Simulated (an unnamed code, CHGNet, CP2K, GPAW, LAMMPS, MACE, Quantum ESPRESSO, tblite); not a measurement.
# Running liquid Na(Cl,I) at 1300 K (64 atoms) with Quantum ESPRESSO, part 2 of 2

How do the settings of Quantum ESPRESSO change the result for liquid Na(Cl,I) at 1300 K (64 atoms)? A plane-wave run serves as the yardstick.

Program: Quantum ESPRESSO 7.5; the method stands at each step. Banners, paths, timers and routine set-up lines are dropped from the logs unmarked, and long logs keep their key lines alone; longer cuts are marked.

So far. Step 2 (PBE, sssp-1.3.0-efficiency, 45/360 Ry): Forces lie 2.3 % from the reference's. Step 3 (PBE, sssp-1.3.0-efficiency, 45/360 Ry, paro): Against the first run (2.3 %), the force difference from the reference is 2.3 %: another solver or mixer reaches the same state.

## 4. PBE, gbrv-1.5, 40/200 Ry

Method: Kohn-Sham DFT, PBE, GBRV 1.5 ultrasoft pseudopotentials, plane waves.

The pseudopotential files are exchanged too: ./pseudo now holds the set gbrv-pbe-1.5.

Input file pw.in:

```
&control
  calculation = 'scf'
  pseudo_dir = './pseudo'
  outdir = './tmp'
  disk_io = 'none'
  tprnfor = .true.
  tstress = .true.
/
&system
  ibrav = 0
  nat = 64
  ntyp = 3
  ecutwfc = 40
  ecutrho = 200
  nosym = .true.
  occupations = 'smearing'
  smearing = 'fd'
  degauss = 0.003675
/
&electrons
  conv_thr = 3.2e-07
  electron_maxstep = 100
  mixing_beta = 0.4
  mixing_mode = 'plain'
  diagonalization = 'david'
/
ATOMIC_SPECIES
Na 22.990 Na.upf
Cl 35.450 Cl.upf
I 126.904 I.upf
CELL_PARAMETERS angstrom
13.81440 0.00000 0.00000
0.00000 13.81440 0.00000
0.00000 0.00000 13.81440
ATOMIC_POSITIONS crystal
[... 64 atom lines left out: the same atoms as in the first run ...]
K_POINTS gamma
```

Launch:

```
$ OMP_NUM_THREADS=1 mpirun -np 4 pw.x -in pw.in > output.txt
```

The log of the run:

```text
[banner, memory and clock lines left out]
Program PWSCF
     gamma-point specific algorithms are used
     one sub-group per band group will be used
     bravais-lattice index     =            0
     lattice parameter (alat)  =      26.1054  a.u.
     unit-cell volume          =   17790.6855 (a.u.)^3
     number of atoms/cell      =           64
     number of atomic types    =            3
[... lines left out ...]
     scf convergence threshold =      3.2E-07
[... lines left out ...]
     number of k points=     1  Fermi-Dirac smearing, width (Ry)=  0.0037
[... lines left out ...]
     total energy              =   -4607.73143960 Ry
[... lines left out ...]
     total energy              =   -4608.04626020 Ry
[... lines left out ...]
     total energy              =   -4608.07416495 Ry
[... lines left out ...]
     c_bands:  1 eigenvalues not converged
[... lines left out ...]
     total energy              =   -4608.07902959 Ry
[... lines left out ...]
     total energy              =   -4608.07903280 Ry
[... lines left out ...]
   -51.6842 -51.5929 -51.5813 -51.3944 -51.3926 -51.3241 -51.3125 -51.2842
   -51.2671 -51.2491 -51.1979 -51.1658 -51.1573 -51.1144 -51.0849 -51.0811
[...]
5.3687   5.4507   5.4907   5.5266   5.5878   5.6189   5.6649   5.7297
     5.7992   5.8559   5.9069   5.9638   5.9857   6.0379   6.0629   6.0874
     6.1585   6.2101   6.2301
     the Fermi energy is     1.3439 ev
!    total energy              =   -4608.07903363 Ry
     estimated scf accuracy    <       0.00000005 Ry
     smearing contrib. (-TS)   =      -0.00000000 Ry
     internal energy E=F+TS    =   -4608.07903363 Ry
     The total energy is F=E-TS. E is the sum of the following terms:
     one-electron contribution =   -3581.28560924 Ry
     hartree contribution      =    1885.09714558 Ry
     xc contribution           =   -1346.93197474 Ry
     ewald contribution        =   -1564.95859522 Ry
     convergence has been achieved in   9 iterations
     negative rho (up, down):  2.471E-01 0.000E+00
     Forces acting on atoms (cartesian axes, Ry/au):
     atom    1 type  1   force =    -0.00075009    0.00456952    0.01144140
     atom    2 type  1   force =    -0.00103414   -0.00722266   -0.00139931
     atom    3 type  1   force =     0.00724902   -0.00900004   -0.01174843
[...]
atom   63 type  3   force =     0.00096784   -0.00349180   -0.00887648
     atom   64 type  3   force =    -0.00162935    0.01100171   -0.00408496
     Total force =     0.132787     Total SCF correction =     0.000489
     Computing stress (Cartesian axis) and pressure
     negative rho (up, down):  2.471E-01 0.000E+00
          total   stress  (Ry/bohr**3)                   (kbar)     P=       -8.77
  -0.00005711   0.00000630  -0.00001064           -8.40        0.93       -1.56
   0.00000630  -0.00005950  -0.00000719            0.93       -8.75       -1.06
  -0.00001064  -0.00000719  -0.00006231           -1.56       -1.06       -9.17
     Message from routine punch:
     Nothing written, as per user request (disk_io='none')
```

Compared with the plane-wave run:

| Item | Value |
| --- | --- |
| r.m.s. force component | 0.2464 eV/Å |
| r.m.s. difference of force components | 5.251 meV/Å |
| longest difference of force vectors | 19.81 meV/Å |
| force difference over r.m.s. force | 2.148 % |
| slope of forces against the reference's | 1.008 |
| correlation of force components | 0.9998 |
| gap (highest filled to lowest empty level) | 1.974 eV |
| gap difference | -0.0081 eV |
| pressure | -0.8773 GPa |
| pressure difference | 0.0459 GPa |

Against the first run (2.3 %), the force difference from the reference is 2.1 %.

## 5. All runs compared

Differences are against the plane-wave reference, forces as r.m.s. over components; share is that over the reference's r.m.s. force, slope the least-squares factor from reference forces to these. Total energies of different programs have different zeros and aren't compared.

| run | Δ force, r.m.s. (meV/Å) | share (%) | slope | Δ pressure (GPa) | Δ gap (eV) | cores | CPU time | memory (GiB) |
| --- | --- | --- | --- | --- | --- | --- | --- | --- |
| reference | - | - | - | - | - | 4 | 2.5 min | 3.0 |
| QE PBE, sssp-1.3.0-efficiency, 45/360 Ry | 5.58 | 2.28 | 1.006 | 0.0142 | -0.0038 | 4 | - | - |
| QE PBE, sssp-1.3.0-efficiency, 45/360 Ry, paro | 5.62 | 2.30 | 1.006 | 0.0122 | -0.0035 | 4 | - | - |
| QE PBE, gbrv-1.5, 40/200 Ry | 5.25 | 2.15 | 1.008 | 0.0459 | -0.0081 | 4 | - | - |

CPU time is summed over cores on a shared host, where runs went side by side, so it is rough. Memory under MPI is the largest rank's times the ranks.

Within one program, basis, potentials and functional, energies share a zero. Each run against its twin at the usual cutoff or grid and solver:

| run | twin | Δ energy (meV/atom) | Δ force, r.m.s. (meV/Å) |
| --- | --- | --- | --- |
| QE PBE, sssp-1.3.0-efficiency, 45/360 Ry, paro | sssp-1.3.0-efficiency, 45/360 Ry | 0 | 0.465 |

## 6. Results

- nearest in forces: QE PBE, gbrv-1.5, 40/200 Ry, 2.1 %

**Reading.** PBE on plane waves or a grid with other potentials, cutoffs or grids differs from the reference by 2.1 % (QE PBE, gbrv-1.5, 40/200 Ry) to 2.3 % (QE PBE, sssp-1.3.0-efficiency, 45/360 Ry, paro) of the r.m.s. force; this holds the reference's own error, so differences of a few per cent don't tell which side is nearer the exact PBE result (QE's 45 Ry are 612 eV, against the reference's 420 eV). The reference's CPU time: 2.5 min. PBE gaps agree with the reference's 1.98 eV within 0.009 eV. The potentials hold different valence shells: 662 electrons in the reference, 512 in Quantum ESPRESSO with GBRV; this bears on differences. The frame stands for 1300 K, but pressures are static and levels are smeared at 580 K. The network of bonds at the start is that of the classical potential that made the cell, and needn't be the one that DFT or experiment would give. The ion parameters were fitted for water, not for melts, so the starting structure of this cell may lie well off the real melt's. The electronic-structure runs sample only Γ, in a cell whose shortest periodic width is 14 Å. Spin–orbit coupling is left out, which matters for the levels of the heavy elements.

[Also dropped from logs without a mark: logging warnings of Python, and SIESTA's first energy breakdown and zero terms.]

[Logs are printed without paths, hosts, clocks, repeated set-up lines and the standing remarks that a program may print on its own settings, such as how far it seeks lower states.]

[Hosts, paths, dates, database ids (printed as entryN), source tags and the programs' standing remarks are cut or masked in the printed files.]
